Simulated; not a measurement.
# Honeycomb GaP monolayer in a perpendicular field

Aim: how the honeycomb GaP monolayer screens a field along its normal, and what the field does to its bands. A positive field points along +c.

Method: plane-wave DFT, PBE-D3(BJ), built-in PAW (set soft_1); PAW set soft_1.

Most raw output is cut from this account.

## Step 1: The structure

The cell holds 2 atoms: 1 P and 1 Ga. Cell: a = 3.900 Å, b = 3.900 Å, c = 31.800 Å, α = 90.0°, β = 90.0°, γ = 120.0°. Vacuum lies along c.

## Step 2: Relaxation

The starting cell is a guess, so the in-plane lattice and the atoms are relaxed first, with the slab cut off from its images along the normal.

Contents of input.yaml:

```yaml
crystal:
  lattice:
    - [3.9, 0.0, 0.0]
    - [-1.95, 3.3774990748, 0.0]
    - [0.0, 0.0, 31.7999999994]
  atoms:
    - { symbol: P, position: [0.6666666667, 0.3333333333, 0.4937106918] }
    - { symbol: Ga, position: [0.3333333333, 0.6666666667, 0.5062893082] }
  periodic: [true, true, false]
kpoints:
  mp_grid: { grid: [12, 12, 1] }
hamiltonian:
  xc: pbe
  dispersion: d3bj
  pseudopotentials: { kind: paw, paw: { folder: soft_1 } }
scf:
  occupations: { method: fermi_dirac, width: 0.05 }
  convergence: { dr2_threshold: 1.0e-09 }
relax:
  f_tol: 0.004
  max_steps: 90
  cell: {}
output:
  write_potential: true
  write_density: true
  volumetric_format: npy
```

Run with:

```bash
$ dft run input.yaml --threads 2 --pin off --max-ram 3072MiB --backend cpu --events-out ev --progress --plain --runs-dir out
```

Run time: 27 s. Hardware: 2 threads of Arm Neoverse V1, shared host; peak memory 0.56 GiB; 52 s of CPU time.

The steps of the relaxation:

| step | energy less that of the first step (eV) | largest force component (eV/Å) | volume (Å³) |
| --- | --- | --- | --- |
| 1 | 0.0000 | 0.0304 | 418.88 |
| 2 | -0.0014 | 0.0200 | 416.82 |
| 3 | -0.0019 | 0.0051 | 414.77 |
| 4 | -0.0019 | 0.0033 | 414.84 |
| 5* | -0.0019 | 0.0033 | 414.84 |

Relaxation steps marked * repeat the geometry before them on a plane-wave basis chosen anew for their cell, so energy and pressure can jump there.

Forces are held to the 6 operations that the run works with; a distortion that breaks them can't arise in this run.

| cell as run | before | after | change |
| --- | --- | --- | --- |
| a (Å) | 3.900 | 3.881 | -0.5 % |
| b (Å) | 3.900 | 3.881 | -0.5 % |

Final coordinates:

```
P Ga
1.0
     3.88118    0.00000    0.00000
    -1.94059    3.36120    0.00000
     0.00000    0.00000   31.80000
P Ga
1 1
Direct
  0.66667 0.33333 0.49374
  0.33333 0.66667 0.50626
```

The lattice constant a goes from 3.900 to 3.881 Å.

## Step 3: Single point, field 0

A sawtooth potential applies the field, turning back in the middle of the vacuum. With the dipole correction the typed value is the field outside the slab. The induced dipole is small, so the SCF threshold is tight.

The cell differs from the one that the last finished run ended in (c 31.800 → 18.398 Å).

Contents of input.yaml:

```yaml
crystal:
  lattice:
    - [3.8811821851, 0.0, 0.0]
    - [-1.9405910925, 3.361202369, 0.0]
    - [0.0, 0.0, 18.3980299044]
  atoms:
    - { symbol: P, position: [0.6666666667, 0.3333333333, 0.4891828118] }
    - { symbol: Ga, position: [0.3333333333, 0.6666666667, 0.5108171882] }
kpoints:
  mp_grid: { grid: [12, 12, 1] }
  band_path:
    path: [[0, 0, 0], [0.5, 0, 0], [0.33333333, 0.33333333, 0], [0, 0, 0]]
    npoints: 16
hamiltonian:
  xc: pbe
  dispersion: d3bj
  pseudopotentials: { kind: paw, paw: { folder: soft_1 } }
scf:
  occupations: { method: fermi_dirac, width: 0.02585 }
  convergence: { dr2_threshold: 1.0e-10 }
efield:
  axis: 3
  dipole_correction: true
  ramp_position: 0.97
  ramp_width: 0.06
  amplitude: 0
output:
  dos: { projected: true, e_range: [-6, 5] }
  write_potential: true
  write_density: true
  volumetric_format: npy
  elf: true
```

It took 7.4 s on 2 threads; peak memory 0.41 GiB.

Numbers from this step:

| Quantity | Value |
| --- | --- |
| gap on the k-mesh | 1.762 eV |
| dipole along the normal | 0.05835 e·Å |
| gap along the path | 1.762 eV |
| smallest direct gap along the path | 2.183 eV |
| step between the vacuum levels | -0.8094 eV |
| ionisation energy, upper face | 4.932 eV |
| electron affinity, upper face | 3.171 eV |
| ionisation energy, lower face | 5.742 eV |
| gap, the smaller of path and mesh | 1.762 eV |

Running mean over a fixed 2.5 Å (it still follows the layers) of the planar mean; the ramp of the sawtooth is left out. Electron's electrostatic potential energy less the Fermi level against z:

| z (Å) | electron's electrostatic potential energy less the Fermi level (eV) |
| --- | --- |
| 2.80 | 4.85 |
| 3.09 | 4.85 |
| 3.53 | 4.85 |
| 3.83 | 4.85 |
| 4.12 | 4.85 |
| 4.56 | 4.85 |
| 4.86 | 4.85 |
| 5.15 | 4.85 |
| 5.59 | 4.84 |
| 5.89 | 4.82 |
| 6.33 | 4.74 |
| 6.62 | 4.59 |
| 6.92 | 4.27 |
| 7.36 | 2.91 |
| 7.65 | 1.38 |
| 7.95 | -0.129 |
| 8.39 | -1.78 |
| 8.68 | -2.52 |
| 8.98 | -3.08 |
| 9.42 | -3.19 |
| 9.71 | -2.64 |
| 10.01 | -1.43 |
| 10.45 | 0.714 |
| 10.74 | 1.81 |
| 11.04 | 2.60 |
| 11.48 | 3.48 |
| 11.77 | 3.79 |
| 12.07 | 3.93 |
| 12.51 | 4.01 |
| 12.80 | 4.03 |
| 13.25 | 4.04 |
| 13.54 | 4.04 |
| 13.84 | 4.04 |
| 14.28 | 4.04 |
| 14.57 | 4.04 |
| 14.87 | 4.04 |
| 15.31 | 4.04 |
| 15.60 | 4.04 |

The density of states has structure finer than the step of the table below, so its rows give means over 0.25 eV, whole bins alone (the curve runs from -6 to 2.85 eV). Peaks (eV: height): -3.160: 2.86, -2.530: 3.72, -2.200: 5.56, 1.360: 6.67, 2.020: 2.51.

The density of states by energy, zero at the Fermi level of the run, which the smearing sets inside the gap; means over each step:

energy (eV), density of states (states/eV a cell) and a bar:
```
    -5.75       0.41 ######
    -5.50       0.38 #####
    -5.25       0.34 #####
    -5.00       0.29 ####
    -4.75       0.28 ####
    -4.50       0.34 #####
    -4.25       0.73 ##########
    -4.00       0.73 ##########
    -3.75       0.81 ###########
    -3.50       0.91 ############
    -3.25       1.37 ###################
    -3.00       1.09 ###############
    -2.75       1.40 ###################
    -2.50       2.04 ############################
    -2.25       1.52 #####################
    -2.00       1.61 ######################
    -1.75       1.48 ####################
    -1.50       1.67 #######################
    -1.25       1.43 ####################
    -1.00       0.73 ##########
    -0.75       0.00 
    -0.50       0.00 
    -0.25       0.00 
     0.00       0.00 
     0.25       0.00 
     0.50       0.00 
     0.75       0.00 
     1.00       0.03 
     1.25       1.34 ##################
     1.50       2.19 ##############################
     1.75       1.47 ####################
     2.00       2.19 ##############################
     2.25       1.92 ##########################
     2.50       0.89 ############
```

The projected DOS per atom has structure finer than the step of the table below, so its rows give means over 0.25 eV, whole bins alone (the curve runs from -5.96 to 2.86 eV). Peaks (eV: height): -3.170: 0.779, -2.540: 1.57, -2.180: 1.59, -1.280: 1.03, 1.420: 1.24, 2.050: 1.14.

Layers: GaP from below. The projected DOS per atom by energy from the Fermi level; means over each step:

| energy from the Fermi level (eV) | projected DOS per atom (states/eV) |
| --- | --- |
| -5.75 | 0.204 |
| -5.50 | 0.189 |
| -5.25 | 0.167 |
| -5.00 | 0.146 |
| -4.75 | 0.138 |
| -4.50 | 0.180 |
| -4.25 | 0.351 |
| -4.00 | 0.361 |
| -3.75 | 0.398 |
| -3.50 | 0.452 |
| -3.25 | 0.614 |
| -3.00 | 0.573 |
| -2.75 | 0.741 |
| -2.50 | 0.929 |
| -2.25 | 0.634 |
| -2.00 | 0.843 |
| -1.75 | 0.733 |
| -1.50 | 0.824 |
| -1.25 | 0.793 |
| -1.00 | 0.356 |
| -0.75 | 0.0132 |
| -0.50 | 0 |
| -0.25 | 0 |
| 0.00 | 0 |
| 0.25 | 0 |
| 0.50 | 0 |
| 0.75 | 3.4e-4 |
| 1.00 | 0.0174 |
| 1.25 | 0.544 |
| 1.50 | 0.994 |
| 1.75 | 0.705 |
| 2.00 | 0.998 |
| 2.25 | 0.863 |
| 2.50 | 0.419 |

The electronic bands at the labelled points (eV, zero at the Fermi level of the run, which the smearing sets inside the gap):

| point | band 7 | band 8 | band 9 | band 10 | band 11 | band 12 | band 13 |
| --- | --- | --- | --- | --- | --- | --- | --- |
| Γ | -3.19 | -1.32 | -1.32 | 0.87 | 2.89 | 3.99 | 3.99 |
| halfway | -4.71 | -2.40 | -2.17 | 1.92 | 2.99 | 4.52 | 5.06 |
| M | -7.06 | -2.78 | -1.32 | 1.18 | 1.79 | 5.89 | 6.54 |
| halfway | -7.02 | -3.77 | -1.13 | 1.36 | 3.24 | 5.56 | 6.48 |
| K | -7.07 | -4.49 | -0.89 | 1.29 | 4.85 | 5.37 | 6.81 |
| halfway | -5.10 | -2.82 | -2.19 | 2.53 | 3.59 | 4.08 | 4.83 |
| Γ | -3.19 | -1.32 | -1.32 | 0.87 | 2.89 | 3.99 | 3.99 |

ELF in the ca plane at fractional y = 0.333, with atoms of P within 0.2 Å of it. It is the smooth field of the valence electrons, not physical close to the nuclei.

Ten even steps from '0' (0.00) to '9' (0.91), each cell a mean:
```
00000000000000002467888864210000000000000000
00000000000000014789856876420000000000000000
00000000000000025899601786421000000000000000
00000000000000025799713886421000000000000000
00000000000000013689988875310000000000000000
00000000000000001246777654210000000000000000
00000000000000000012333332100000000000000000
00000000000000000001223332100000000000000000
00000000000000000123555543100000000000000000
```
Columns run along c (18.4 Å), rows up along a (3.9 Å). Atoms in or near the plane, at fractional coordinates: P at (0.49, 0.67).

Electrostatic potential energy in the ca plane at fractional y = 0.333, with atoms of P within 0.2 Å of it. With pseudopotentials it is smooth inside the atoms' cores, unlike the true potential.

Ten even steps from '0' (-20 eV) to '9' (2 eV), each cell a mean:
```
99999999999999999998644789999999999999999999
99999999999999999996100389999999999999999999
99999999999999999984000079999999999999999999
99999999999999999995000179999999999999999999
99999999999999999997301589999999999999999999
99999999999999999999766789999999999999999999
99999999999999999999876789999999999999999999
99999999999999999999876688999999999999999999
99999999999999999999876789999999999999999999
```
Columns run along c (18.4 Å; values clipped at the 3rd and 97th percentile), rows up along a (3.9 Å). Atoms in or near the plane, at fractional coordinates: P at (0.49, 0.67).

Valence density in the ca plane at fractional y = 0.333, with atoms of P within 0.2 Å of it. It is the smooth field of the valence electrons, not physical close to the nuclei.

Values in e/Å³, 5 rows by 16 columns, each cell a mean:
```
0.00 0.00 0.00 0.00 0.00 0.00 0.05 0.44 0.41 0.05 0.00 0.00 0.00 0.00 0.00 0.00
0.00 0.00 0.00 0.00 0.00 0.00 0.10 0.46 0.44 0.06 0.00 0.00 0.00 0.00 0.00 0.00
0.00 0.00 0.00 0.00 0.00 0.00 0.06 0.47 0.43 0.05 0.00 0.00 0.00 0.00 0.00 0.00
0.00 0.00 0.00 0.00 0.00 0.00 0.02 0.15 0.21 0.03 0.00 0.00 0.00 0.00 0.00 0.00
0.00 0.00 0.00 0.00 0.00 0.00 0.02 0.14 0.20 0.03 0.00 0.00 0.00 0.00 0.00 0.00
```
Columns run along c (18.4 Å), rows up along a (3.9 Å). Atoms in or near the plane, at fractional coordinates: P at (0.49, 0.67).

The gap is 1.76 eV, with the valence edge 4.93 eV and the conduction edge 3.17 eV under the upper vacuum level.

## Step 4: Single point, field 0.1 V/Å

Changes to input.yaml since step 3:

```diff
@@ -23,7 +23,6 @@
   dipole_correction: true
-  ramp_position: 0.97
-  ramp_width: 0.06
-  amplitude: 0
+  ramp_position: 0.9413
+  ramp_width: 0.1256
+  amplitude: 0.1
 output:
-  dos: { projected: true, e_range: [-6, 5] }
   write_potential: true
@@ -31,2 +30 @@
   volumetric_format: npy
-  elf: true
```

Run time: 6.8 s. Hardware: 2 threads; peak memory 0.38 GiB; 13 s of CPU time.

The dipole is 0.0803 e·Å, 0.0220 e·Å from its value without field, and the gap 1.763 eV.

## Step 5: Atoms held, field -0.1 V/Å

Changes to input.yaml since step 4:

```diff
@@ -25,3 +25,3 @@
   ramp_width: 0.1256
-  amplitude: 0.1
+  amplitude: -0.1
 output:
```

The job ended after 6.9 s (2 threads; peak memory 0.38 GiB).

The dipole is 0.0364 e·Å, -0.0220 e·Å from its value without field, and the gap 1.761 eV.

## Step 6: Response, atoms held

This step: plane-wave DFT, PBE-D3(BJ), built-in PAW (set soft_1); response to a field along the normal, atoms held; PAW set soft_1.

The dipoles give the slope, and the difference of two potentials shows where the field is screened.

This step gave:

* equivalent conductor thickness p/(ε₀AE): 3.050 Å
* distance between the outer atoms: 0.3980 Å

The dipole of the cell by applied field:

| applied field (V/Å) | dipole of the cell (e·Å) |
| --- | --- |
| -0.1000 | 0.0364 |
| 0.0000 | 0.0584 |
| 0.1000 | 0.0803 |

Local field over the applied field, running mean. From the potentials at -0.1 and 0.1 V/Å; running mean over 2.5 Å. Local field over applied field against z:

| z (Å) | local field over applied field |
| --- | --- |
| 4.12 | 0.999 |
| 4.42 | 0.999 |
| 4.71 | 0.997 |
| 5.00 | 0.994 |
| 5.15 | 0.992 |
| 5.45 | 0.985 |
| 5.74 | 0.972 |
| 6.03 | 0.951 |
| 6.33 | 0.915 |
| 6.62 | 0.859 |
| 6.92 | 0.781 |
| 7.21 | 0.684 |
| 7.36 | 0.631 |
| 7.65 | 0.525 |
| 7.95 | 0.422 |
| 8.24 | 0.323 |
| 8.54 | 0.230 |
| 8.83 | 0.157 |
| 9.13 | 0.119 |
| 9.27 | 0.117 |
| 9.57 | 0.147 |
| 9.86 | 0.213 |
| 10.16 | 0.299 |
| 10.45 | 0.394 |
| 10.74 | 0.497 |
| 11.04 | 0.606 |
| 11.19 | 0.661 |
| 11.48 | 0.762 |
| 11.77 | 0.843 |
| 12.07 | 0.902 |
| 12.36 | 0.941 |
| 12.66 | 0.966 |
| 12.95 | 0.981 |
| 13.25 | 0.989 |
| 13.39 | 0.992 |
| 13.69 | 0.996 |
| 13.98 | 0.998 |
| 14.28 | 0.999 |

Electrons, planar mean, per unit field. Table of induced electron density by z:

z (Å), induced electron density (e/Å³ per V/Å) and a bar from the least value:
```
     4.12    0.00000 ###############
     4.42    0.00001 ###############
     4.86    0.00002 ###############
     5.15    0.00003 ###############
     5.59    0.00009 ###############
     5.89    0.00018 ################
     6.18    0.00032 ################
     6.62    0.00076 ##################
     6.92    0.00127 ####################
     7.21    0.00203 #######################
     7.65    0.00339 ############################
     7.95    0.00379 ##############################
     8.39    0.00217 ########################
     8.68    0.00030 ################
     8.98   -0.00023 ##############
     9.42    0.00069 ##################
     9.71   -0.00019 ##############
    10.01   -0.00223 ######
    10.45   -0.00381 
    10.74   -0.00342 ##
    11.19   -0.00213 #######
    11.48   -0.00138 ##########
    11.77   -0.00085 ############
    12.22   -0.00039 ##############
    12.51   -0.00022 ##############
    12.80   -0.00012 ###############
    13.25   -0.00005 ###############
    13.54   -0.00003 ###############
    13.98   -0.00001 ###############
    14.28    0.00000 ###############
```

The smaller of the gaps on the path and on the k-mesh, counted as 0 under 0.03 eV. The gap stays at 1.76 eV for applied field from -0.1 to 0.1 V/Å.

By hand: between -0.1 and 0.1 V/Å the dipole changes by 0.04398 e·Å, a slope of 0.2199 e·Å²/V. A perfect conductor of thickness t has p = ε₀AEt, so t = 180.95 × 0.2199 / 13.045 = 3.05 Å (e/ε₀ = 180.95 V·Å, A in Å²).

The induced dipole is that of a conductor 3.05 Å thick.

## Step 7: What came out

| Property | Result |
| --- | --- |
| gap without field | 1.76 eV |
| ionisation energy, upper face | 4.93 eV |
| electron affinity, upper face | 3.17 eV |
| step between the vacuum levels | -0.809 eV |
| equivalent conductor thickness, atoms held | 3.05 Å |

What this shows: The induced dipole equals that of a perfect conductor 3.05 Å thick, while the outer atoms lie 0.40 Å apart; an out-of-plane ε follows only once a thickness t is chosen, by 1 − 1/ε = 3.05 Å / t. The two faces differ: the vacuum level above lies 0.81 eV lower than the one below. The gap stays within 0.01 eV of 1.76 eV over the fields run, up to 0.1 V/Å in size. Semilocal functionals give gaps that are too small, and excitons are not included. Spin-orbit coupling is left out.

[Logs are printed without paths, hosts, clocks, repeated set-up lines and the standing remarks that a program may print on its own settings, such as how far it seeks lower states.]

[Hosts, paths, dates, database ids (printed as entryN), source tags and the programs' standing remarks are cut or masked in the printed files.]

[Maps of the electrostatic potential energy from the program leave out the sawtooth potential of an applied field or a dipole correction, so their vacuum need not be flat; planar profiles and work functions include it.]
